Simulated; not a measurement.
**TeWSe monolayer, Janus under uniaxial strain along the armchair direction, normal to a, with the width clamped**

Wanted: the shifts of the zone-centre modes of TeWSe monolayer, Janus with strain.

Calculated with an electronic-structure code; DFT PBEsol, scalar-relativistic, plane waves, PAW; PAW set soft_1.

This is a report of a sequence of runs, with most program output left out.

### 1. The starting structure

The cell holds 3 atoms: 1 W, 1 Se and 1 Te. Cell: a = 3.300 Å, b = 3.300 Å, c = 30.400 Å, α = 90.0°, β = 90.0°, γ = 120.0°. Vacuum lies along c. The height across the vacuum is the one that the program set for its solve, not the one typed.

### 2. A rough relaxation first

The start is far from rest, so a relaxation with loose tolerances brings it close first. The program lengthens the typed cell of 20.0 Å along the normal to 30.4 Å, as its cut-off of the electrostatics needs, and moves no atom.

File input.yaml:

```yaml
crystal:
  lattice:
    - [3.3, 0.0, 0.0]
    - [-1.65, 2.85788, 0.0]
    - [0.0, 0.0, 20.0]
  atoms:
    - { symbol: W, position: [0.333333, 0.666667, 0.5] }
    - { symbol: Se, position: [0.666667, 0.333333, 0.58] }
    - { symbol: Te, position: [0.666667, 0.333333, 0.415] }
  periodic: [true, true, false]
kpoints:
  mp_grid: { grid: [9, 9, 1] }
hamiltonian:
  xc: pbesol
  pseudopotentials: { kind: paw, paw: { folder: soft_1 }, xc_functional: pbe }
scf:
  occupations: { method: gaussian, width: 0.1 }
output:
  forces: true
  stress: true
  eigenvalues: true
relax:
  adjacent_minimum: "off"
  f_tol: 0.05
  max_steps: 80
  cell: { stress_2d_tol: 0.02 }
```

Launch:

```sh
> dft run input.yaml --threads 4 --pin off --max-ram 16384MiB --backend cpu --events-out ev --progress --plain --runs-dir out
```

It took 25 s on 4 threads of Arm Neoverse V1, shared host; peak memory 0.64 GiB; 93 s of CPU time.

Step by step:

```tsv
step	energy less that of the first step (eV)	largest force component (eV/Å)	volume (Å³)
1	0.0000	3.8603	286.70
2	-0.3586	1.4522	291.50
3	-0.3979	0.7871	292.78
4	-0.4305	0.0951	306.82
5	-0.4386	0.0321	301.36
6	-0.4387	0.0063	301.05
7*	-0.4396	0.0067	301.05
```

Relaxation steps marked * repeat the geometry before them on a plane-wave basis chosen anew for their cell, so energy and pressure can jump there.

The run keeps the 6 symmetry operations that it works with, so distortions that break them were not tested.

```tsv
cell as run	before	after	change
a (Å)	3.300	3.382	+2.5 %
b (Å)	3.300	3.382	+2.5 %
```

The atoms that moved most (Å, along periodic axes as changes of fractional coordinates times the final cell, across vacuum about the mean position):

```tsv
atom	dx	dy	dz	length
Te3	0.000	0.000	-0.119	0.119
Se2	0.000	0.000	0.069	0.069
W1	0.000	0.000	0.050	0.050
```

Final coordinates:

```cif
data_structure
_symmetry_space_group_name_H-M 'P 1'
_symmetry_Int_Tables_number 1
_cell_length_a 3.3816
_cell_length_b 3.3816
_cell_length_c 30.4000
_cell_angle_alpha 90.000
_cell_angle_beta 90.000
_cell_angle_gamma 120.000
_cell_volume 301.05
loop_
_atom_site_label
_atom_site_type_symbol
_atom_site_fract_x
_atom_site_fract_y
_atom_site_fract_z
_atom_site_occupancy
W1 W 0.33333 0.66667 0.33059 1
Se2 Se 0.66667 0.33333 0.38385 1
Te3 Te 0.66667 0.33333 0.26912 1
```

This step gave:

```
gap on the k-mesh : 1.499 eV
area per atom     : 3.301 Å²
```

The relaxation ends with a largest force component of 0.0067 eV/Å.

### 3. Bringing the structure to rest

The cell and atoms are relaxed, since residual forces and stress would shift the frequencies.

File input.yaml:

```yaml
crystal:
  lattice:
    - [3.3815833138, 0.0, 0.0]
    - [-1.6907916569, 2.9285370548, 0.0]
    - [0.0, 0.0, 30.4]
  atoms:
    - { symbol: W, position: [0.3333333333, 0.6666666667, 0.3305859827] }
    - { symbol: Se, position: [0.6666666667, 0.3333333333, 0.383845016] }
    - { symbol: Te, position: [0.6666666667, 0.3333333333, 0.2691216328] }
  periodic: [true, true, false]
kpoints:
  mp_grid: { grid: [9, 9, 1] }
hamiltonian:
  xc: pbesol
  pseudopotentials: { kind: paw, paw: { folder: soft_1 }, xc_functional: pbe }
scf:
  occupations: { method: gaussian, width: 0.02 }
output:
  forces: true
  stress: true
  eigenvalues: true
  write_density: true
  write_potential: true
  elf: true
  volumetric_format: npy
relax:
  adjacent_minimum: "off"
  f_tol: 0.005
  max_steps: 80
  cell: { stress_2d_tol: 0.02 }
```

Elapsed: 15 s, on 4 threads; peak memory 0.65 GiB.

Little changed from the start: no atom moved by 0.005 Å and no cell edge by 0.1 %.

Valence density in the ac plane at fractional y = 0.333, with atoms of Se and Te within 0.2 Å of it. It is the smooth field of the valence electrons, not physical close to the nuclei.

Values in e/Å³, 24 rows by 14 columns, each cell a mean:
```
 0  0  0  0  0  0  0  0  0  0  0  0  0  0
 0  0  0  0  0  0  0  0  0  0  0  0  0  0
 0  0  0  0  0  0  0  0  0  0  0  0  0  0
 0  0  0  0  0  0  0  0  0  0  0  0  0  0
 0  0  0  0  0  0  0  0  0  0  0  0  0  0
 0  0  0  0  0  0  0  0  0  0  0  0  0  0
 0  0  0  0  0  0  0  0  0  0  0  0  0  0
 0  0  0  0  0  0  0  0  0  0  0  0  0  0
 0  0  0  0  0  0  0  0  0  0  0  0  0  0
 0  0  0  0  0  0  0  0  0  0  0  0  0  0
 0  0  0  0  0  0  0  0  0  0  0  0  0  0
 0  0  0  0  0  0  0  0  0  0  0  0  0  0
 0  0  0  0  0  0  0  0  0  0  0  0  0  0
 0  0  0  0  0  0  0  0  0  0  0  0  0  0
 0  0  0  0  0  0  1  2 10 22 17  5  1  1
 0  0  0  0  0  0  0  1  1  1  1  1  1  0
 0  0  0  0  0  0  0  0  1  1  1  1  0  0
 0  0  0  0  0  1  1  3  7 11 10  5  2  1
 0  0  0  0  0  0  0  0  0  0  0  0  0  0
 0  0  0  0  0  0  0  0  0  0  0  0  0  0
 0  0  0  0  0  0  0  0  0  0  0  0  0  0
 0  0  0  0  0  0  0  0  0  0  0  0  0  0
 0  0  0  0  0  0  0  0  0  0  0  0  0  0
 0  0  0  0  0  0  0  0  0  0  0  0  0  0
```
Columns run along a (3.4 Å), rows up along c (30.4 Å). Atoms in or near the plane, at fractional coordinates: Se at (0.67, 0.38), Te at (0.67, 0.27).

ELF in the ac plane at fractional y = 0.333, with atoms of Se and Te within 0.2 Å of it. It is the smooth field of the valence electrons, not physical close to the nuclei.

Values, 24 rows by 14 columns, each cell a mean:
```
0.00 0.00 0.00 0.00 0.00 0.00 0.00 0.00 0.00 0.00 0.00 0.00 0.00 0.00
0.00 0.00 0.00 0.00 0.00 0.00 0.00 0.00 0.00 0.00 0.00 0.00 0.00 0.00
0.00 0.00 0.00 0.00 0.00 0.00 0.00 0.00 0.00 0.00 0.00 0.00 0.00 0.00
0.00 0.00 0.00 0.00 0.00 0.00 0.00 0.00 0.00 0.00 0.00 0.00 0.00 0.00
0.00 0.00 0.00 0.00 0.00 0.00 0.00 0.00 0.00 0.00 0.00 0.00 0.00 0.00
0.00 0.00 0.00 0.00 0.00 0.00 0.00 0.00 0.00 0.00 0.00 0.00 0.00 0.00
0.00 0.00 0.00 0.00 0.00 0.00 0.00 0.00 0.00 0.00 0.00 0.00 0.00 0.00
0.00 0.00 0.00 0.00 0.00 0.00 0.00 0.00 0.00 0.00 0.00 0.00 0.00 0.00
0.00 0.00 0.00 0.00 0.00 0.00 0.00 0.00 0.00 0.00 0.00 0.00 0.00 0.00
0.00 0.00 0.00 0.00 0.00 0.00 0.00 0.00 0.00 0.00 0.00 0.00 0.00 0.00
0.00 0.00 0.00 0.00 0.00 0.00 0.00 0.00 0.00 0.00 0.00 0.00 0.00 0.00
0.00 0.00 0.00 0.00 0.00 0.00 0.00 0.00 0.00 0.00 0.00 0.00 0.00 0.00
0.01 0.00 0.00 0.00 0.01 0.02 0.05 0.08 0.11 0.13 0.13 0.10 0.06 0.03
0.22 0.07 0.02 0.03 0.13 0.36 0.56 0.68 0.75 0.77 0.76 0.72 0.63 0.48
0.59 0.31 0.15 0.20 0.46 0.71 0.77 0.70 0.54 0.42 0.47 0.62 0.75 0.76
0.34 0.25 0.22 0.23 0.29 0.41 0.50 0.53 0.50 0.46 0.47 0.52 0.52 0.46
0.34 0.26 0.22 0.24 0.30 0.39 0.42 0.39 0.34 0.31 0.32 0.37 0.41 0.41
0.54 0.40 0.26 0.31 0.49 0.53 0.43 0.27 0.13 0.08 0.10 0.19 0.36 0.49
0.41 0.18 0.08 0.10 0.29 0.56 0.69 0.74 0.74 0.74 0.74 0.74 0.73 0.65
0.04 0.01 0.01 0.01 0.02 0.07 0.16 0.25 0.31 0.34 0.33 0.28 0.20 0.11
0.00 0.00 0.00 0.00 0.00 0.00 0.00 0.00 0.01 0.01 0.01 0.01 0.00 0.00
0.00 0.00 0.00 0.00 0.00 0.00 0.00 0.00 0.00 0.00 0.00 0.00 0.00 0.00
0.00 0.00 0.00 0.00 0.00 0.00 0.00 0.00 0.00 0.00 0.00 0.00 0.00 0.00
0.00 0.00 0.00 0.00 0.00 0.00 0.00 0.00 0.00 0.00 0.00 0.00 0.00 0.00
```
Columns run along a (3.4 Å), rows up along c (30.4 Å). Atoms in or near the plane, at fractional coordinates: Se at (0.67, 0.38), Te at (0.67, 0.27).

Electrostatic potential energy in the ac plane at fractional y = 0.333, with atoms of Se and Te within 0.2 Å of it. With pseudopotentials it is smooth inside the atoms' cores, unlike the true potential.

Ten even steps from '0' (-23 eV) to '9' (0 eV), each cell a mean:
```
99999999999999999
99999999999999999
99999999999999999
99999999999999999
99999999999999999
99999999999999999
99999999999999999
99999999999999999
99999999999999999
99999999999999999
99999999999999999
99999999999999999
99999999999999999
99999999988888999
78998862125665114
65444565444444456
55444555544444556
57887630005664000
89999988765555678
99999999999999999
99999999999999999
99999999999999999
99999999999999999
99999999999999999
```
Columns run along a (3.4 Å; values clipped at the 3rd and 97th percentile), rows up along c (30.4 Å). Atoms in or near the plane, at fractional coordinates: Se at (0.67, 0.38), Te at (0.67, 0.27).

### 4. Tight relaxation

Phonons need small forces and stress, so the relaxation is finished with tight tolerances on 9×9×1 k points.

input.yaml, the sections that differ from step 3:

```yaml
crystal:
  lattice:
    - [3.3813300381, 0.0, 0.0]
    - [-1.690665019, 2.9283177116, 0.0]
    - [0.0, 0.0, 30.4]
  atoms:
    - { symbol: W, position: [0.3333333333, 0.6666666667, 0.3305881392] }
    - { symbol: Se, position: [0.6666666667, 0.3333333333, 0.3838372219] }
    - { symbol: Te, position: [0.6666666667, 0.3333333333, 0.2691272704] }
  periodic: [true, true, false]
scf:
  occupations: { method: fixed }
relax:
  adjacent_minimum: "off"
  f_tol: 0.001
  max_steps: 60
  cell: { stress_2d_tol: 0.002 }
# kpoints, hamiltonian, output: as in step 3
```

Elapsed: 8.3 s, on 4 threads; peak memory 0.63 GiB; 31 s of CPU time.

Little changed from the start: no atom moved by 0.005 Å and no cell edge by 0.1 %.

Valence density in the ac plane at fractional y = 0.333, with atoms of Se and Te within 0.2 Å of it. It is the smooth field of the valence electrons, not physical close to the nuclei.

Ten steps, logarithmic in the rise over the least value, from '_' (0 e/Å³) to '@' (23 e/Å³), each cell a mean:
```
__________________________________
__________________________________
__________________________________
__________________________________
__________________________________
__________________________________
__________________________________
__________________________________
__________________________________
__________________________________
__________________________________
__________________________________
__________________________________
____________________........______
....______....::--++%%@@@@##++--::
::::::::::::::::::::--====--::::::
::::::::::::::::::::::----::::::::
::..........::--==**##%%%%##++==::
______________......::::::::....__
__________________________________
__________________________________
__________________________________
__________________________________
__________________________________
```
Columns run along a (3.4 Å), rows up along c (30.4 Å). Atoms in or near the plane, at fractional coordinates: Se at (0.67, 0.38), Te at (0.67, 0.27).

Electrostatic potential energy in the ac plane at fractional y = 0.333, with atoms of Se and Te within 0.2 Å of it. With pseudopotentials it is smooth inside the atoms' cores, unlike the true potential.

Values in eV, 24 rows by 14 columns, each cell a mean:
```
  0   0   0   0   0   0   0   0   0   0   0   0   0   0
  0   0   0   0   0   0   0   0   0   0   0   0   0   0
  0   0   0   0   0   0   0   0   0   0   0   0   0   0
  0   0   0   0   0   0   0   0   0   0   0   0   0   0
  0   0   0   0   0   0   0   0   0   0   0   0   0   0
  0   0   0   0   0   0   0   0   0   0   0   0   0   0
  0   0   0   0   0   0   0   0   0   0   0   0   0   0
  0   0   0   0   0   0   0   0   0   0   0   0   0   0
  0   0   0   0   0   0   0   0   0   0   0   0   0   0
  0   0   0   0   0   0   0   0   0   0   0   0   0   0
  0   0   0   0   0   0   0   0   0   0   0   0   0   0
  0   0   0   0   0   0   0   0   0   0   0   0   0   0
  0   0   0   0   0   0   0   0   0   0   0   0   0   0
  0   0   0   0   0  -1  -1  -2  -3  -3  -3  -2  -1  -1
 -5  -3  -2  -2  -4 -10 -18 -18 -11  -7  -8 -14 -19 -14
 -9 -11 -12 -12 -10  -9 -10 -12 -13 -12 -12 -12 -11  -9
 -9 -11 -12 -12 -10  -9 -10 -11 -12 -12 -12 -11 -10  -9
-10  -5  -4  -4  -7 -15 -22 -22 -13  -7  -9 -17 -23 -21
 -2  -2  -1  -1  -2  -3  -5  -7  -9 -10  -9  -8  -6  -4
  0   0   0   0   0   0   0   0   0   0   0   0   0   0
  0   0   0   0   0   0   0   0   0   0   0   0   0   0
  0   0   0   0   0   0   0   0   0   0   0   0   0   0
  0   0   0   0   0   0   0   0   0   0   0   0   0   0
  0   0   0   0   0   0   0   0   0   0   0   0   0   0
```
Columns run along a (3.4 Å; values clipped at the 3rd and 97th percentile), rows up along c (30.4 Å). Atoms in or near the plane, at fractional coordinates: Se at (0.67, 0.38), Te at (0.67, 0.27).

ELF in the ac plane at fractional y = 0.333, with atoms of Se and Te within 0.2 Å of it. It is the smooth field of the valence electrons, not physical close to the nuclei.

Values, 24 rows by 14 columns, each cell a mean:
```
0.00 0.00 0.00 0.00 0.00 0.00 0.00 0.00 0.00 0.00 0.00 0.00 0.00 0.00
0.00 0.00 0.00 0.00 0.00 0.00 0.00 0.00 0.00 0.00 0.00 0.00 0.00 0.00
0.00 0.00 0.00 0.00 0.00 0.00 0.00 0.00 0.00 0.00 0.00 0.00 0.00 0.00
0.00 0.00 0.00 0.00 0.00 0.00 0.00 0.00 0.00 0.00 0.00 0.00 0.00 0.00
0.00 0.00 0.00 0.00 0.00 0.00 0.00 0.00 0.00 0.00 0.00 0.00 0.00 0.00
0.00 0.00 0.00 0.00 0.00 0.00 0.00 0.00 0.00 0.00 0.00 0.00 0.00 0.00
0.00 0.00 0.00 0.00 0.00 0.00 0.00 0.00 0.00 0.00 0.00 0.00 0.00 0.00
0.00 0.00 0.00 0.00 0.00 0.00 0.00 0.00 0.00 0.00 0.00 0.00 0.00 0.00
0.00 0.00 0.00 0.00 0.00 0.00 0.00 0.00 0.00 0.00 0.00 0.00 0.00 0.00
0.00 0.00 0.00 0.00 0.00 0.00 0.00 0.00 0.00 0.00 0.00 0.00 0.00 0.00
0.00 0.00 0.00 0.00 0.00 0.00 0.00 0.00 0.00 0.00 0.00 0.00 0.00 0.00
0.00 0.00 0.00 0.00 0.00 0.00 0.00 0.00 0.00 0.00 0.00 0.00 0.00 0.00
0.01 0.00 0.00 0.00 0.01 0.02 0.05 0.08 0.11 0.13 0.13 0.10 0.06 0.03
0.22 0.07 0.02 0.03 0.13 0.36 0.56 0.68 0.75 0.77 0.76 0.72 0.63 0.48
0.59 0.31 0.15 0.20 0.46 0.71 0.77 0.70 0.54 0.42 0.47 0.62 0.75 0.76
0.34 0.25 0.22 0.23 0.29 0.41 0.50 0.53 0.50 0.46 0.47 0.52 0.52 0.46
0.34 0.26 0.22 0.24 0.30 0.39 0.42 0.39 0.34 0.31 0.32 0.37 0.41 0.41
0.54 0.40 0.26 0.31 0.49 0.53 0.43 0.27 0.13 0.08 0.10 0.19 0.36 0.49
0.41 0.18 0.08 0.10 0.29 0.56 0.69 0.74 0.74 0.74 0.74 0.74 0.73 0.65
0.04 0.01 0.01 0.01 0.02 0.07 0.16 0.25 0.31 0.34 0.33 0.28 0.20 0.11
0.00 0.00 0.00 0.00 0.00 0.00 0.00 0.00 0.01 0.01 0.01 0.01 0.00 0.00
0.00 0.00 0.00 0.00 0.00 0.00 0.00 0.00 0.00 0.00 0.00 0.00 0.00 0.00
0.00 0.00 0.00 0.00 0.00 0.00 0.00 0.00 0.00 0.00 0.00 0.00 0.00 0.00
0.00 0.00 0.00 0.00 0.00 0.00 0.00 0.00 0.00 0.00 0.00 0.00 0.00 0.00
```
Columns run along a (3.4 Å), rows up along c (30.4 Å). Atoms in or near the plane, at fractional coordinates: Se at (0.67, 0.38), Te at (0.67, 0.27).

The largest force component left is 0.61 meV/Å, within the tolerances set.

### 5. Zone-centre response at rest

The force constants come from the linear response of the density to a displacement.

The modes at rest are the reference of the series.

Edit input.yaml of step 4 so:

```diff
@@ -18,13 +18,4 @@
 output:
-  forces: true
-  stress: true
   eigenvalues: true
-  write_density: true
-  write_potential: true
-  elf: true
-  volumetric_format: npy
-relax:
-  adjacent_minimum: "off"
-  f_tol: 0.001
-  max_steps: 60
-  cell: { stress_2d_tol: 0.002 }
+phonons:
+  method: dfpt
```

It took 46 s on 4 threads; peak memory 1.2 GiB.

Numbers from this step:

- sum-rule residual before enforcement: 1.03e-4 eV/Å²
- point group: 3m
- highest optical mode at the zone centre (no LO-TO term): 283.1 cm⁻¹
- lowest optical zone-centre mode: 140.0 cm⁻¹

Without the LO-TO term. Patterns of degenerate modes are one choice out of their space. The modes at Γ (shares of kinetic energy by element, %):

```tsv
mode	frequency (cm⁻¹)	symmetry	W %	Se %	Te %
1	0.0	acoustic	47	20	33
2	0.0	acoustic	47	20	33
3	0.0	acoustic	47	20	33
4	140.0	E	7	34	59
5	140.0	E	7	34	59
6	202.6	A1	9	29	62
7	226.2	E	46	46	8
8	226.2	E	46	46	8
9	283.1	A1	44	51	6
```

Displacements in mode 5 (140.0 cm⁻¹), the largest set to 1:
```
W1  -0.28  0.00  0.00
Se2 -0.96  0.00  0.00
Te3  1.00  0.00  0.00
```

Displacements in mode 9 (283.1 cm⁻¹), the largest set to 1:
```
W1   0.00  0.00 -0.61
Se2  0.00  0.00  1.00
Te3  0.00  0.00  0.26
```

Before it was imposed, the acoustic sum rule was missed by 1.0e-4 eV/Å². Small misses are needed for a sound result but don't prove that mesh and cutoff are converged. The lowest optical mode is real, 140 cm⁻¹.

### 6. Relaxation of a member: uniaxial strain of +5 % along the armchair direction, normal to a, with the width clamped

The cell takes a uniaxial strain of +5 % along the armchair direction, normal to a, with the width clamped. The cell is held, and the atoms relax in it.

input.yaml, the sections that differ from step 5:

```yaml
crystal:
  lattice:
    - [3.3813300381, 0.0, 0.0]
    - [-1.690665019, 3.0747335971, 0.0]
    - [0.0, 0.0, 30.4]
  atoms:
    - { symbol: W, position: [0.3351690258, 0.6703380517, 0.3305547632] }
    - { symbol: Se, position: [0.6657057364, 0.3314114728, 0.3829672091] }
    - { symbol: Te, position: [0.6657919045, 0.331583809, 0.2700306593] }
  periodic: [true, true, false]
scf:
  occupations: { method: gaussian, width: 0.02 }
output:
  forces: true
  stress: true
  eigenvalues: true
relax:
  adjacent_minimum: "off"
  f_tol: 0.001
  max_steps: 60
# kpoints, hamiltonian: as in step 5
# phonons: removed
```

Wall time 34 s (4 threads); peak memory 0.73 GiB.

Step by step:

```tsv
step	energy less that of the first step (eV)	largest force component (eV/Å)
1	0.0000	0.1037
2	0.0038	0.3174
3	-0.0008	0.0045
4	-0.0008	0.0015
5	-0.0008	0.0000
```

Relaxation step 2 was tried and not accepted.

The run keeps the 2 symmetry operations that it works with, so distortions that break them were not tested.

The relaxed structure:

```
W Se Te
1.0
     3.38133    0.00000    0.00000
    -1.69067    3.07473    0.00000
     0.00000    0.00000   30.40000
W Se Te
1 1 1
Direct
  0.33556 0.67113 0.33055
  0.66551 0.33102 0.38275
  0.66559 0.33119 0.27025
```

This step gave:

* gap on the k-mesh: 1.195 eV
* area per atom: 3.466 Å²

The largest force component left is 0.034 meV/Å.

### 7. Modes of this member: uniaxial strain of +5 % along the armchair direction, normal to a, with the width clamped

The zone-centre modes follow for uniaxial strain of +5 % along the armchair direction, normal to a, with the width clamped.

input.yaml, the sections that differ from step 6:

```yaml
crystal:
  lattice:
    - [3.3813300381, 0.0, 0.0]
    - [-1.690665019, 3.0747335971, 0.0]
    - [0.0, 0.0, 30.4]
  atoms:
    - { symbol: W, position: [0.335564331, 0.671128662, 0.3305481593] }
    - { symbol: Se, position: [0.6655080961, 0.3310161923, 0.3827523298] }
    - { symbol: Te, position: [0.6655942396, 0.3311884792, 0.2702521424] }
  periodic: [true, true, false]
scf:
  occupations: { method: fixed }
output:
  eigenvalues: true
phonons:
  method: dfpt
# kpoints, hamiltonian: as in step 6
# relax: removed
```

It took 75 s on 4 threads; peak memory 1.2 GiB.

Numbers from this step:

```yaml
sum_rule_residual_before_enforcement: 9.93e-5 eV/Å²
point_group: m
highest_optical_mode_at_the_zone_centre_no_lo_to_term: 275.8 cm⁻¹
lowest_optical_zone_centre_mode: 137.0 cm⁻¹
```

Without the LO-TO term. Patterns of degenerate modes are one choice out of their space. Modes at Γ, with each element's share of the kinetic energy:

```tsv
mode	frequency (cm⁻¹)	symmetry	W %	Se %	Te %
1	0.0	acoustic	47	20	33
2	0.0	acoustic	47	20	33
3	0.0	acoustic	47	20	33
4	137.0	A'	6	35	59
5	139.9	A''	6	35	59
6	201.2	A'	10	32	58
7	218.0	A'	46	42	13
8	224.2	A''	47	45	8
9	275.8	A'	44	51	5
```

The lowest optical mode is real, 137 cm⁻¹, and the highest lies at 275.8 cm⁻¹.

For the highest optical mode at the zone centre (no LO-TO term), step 5 gave 283 cm⁻¹; this run, with strain 5 %, gives 276 cm⁻¹ (-3 %).

[end of part 1 of 2]

[Logs are printed without paths, hosts, clocks, repeated set-up lines and the standing remarks that a program may print on its own settings, such as how far it seeks lower states.]

[Hosts, paths, dates, database ids (printed as entryN), source tags and the programs' standing remarks are cut or masked in the printed files.]
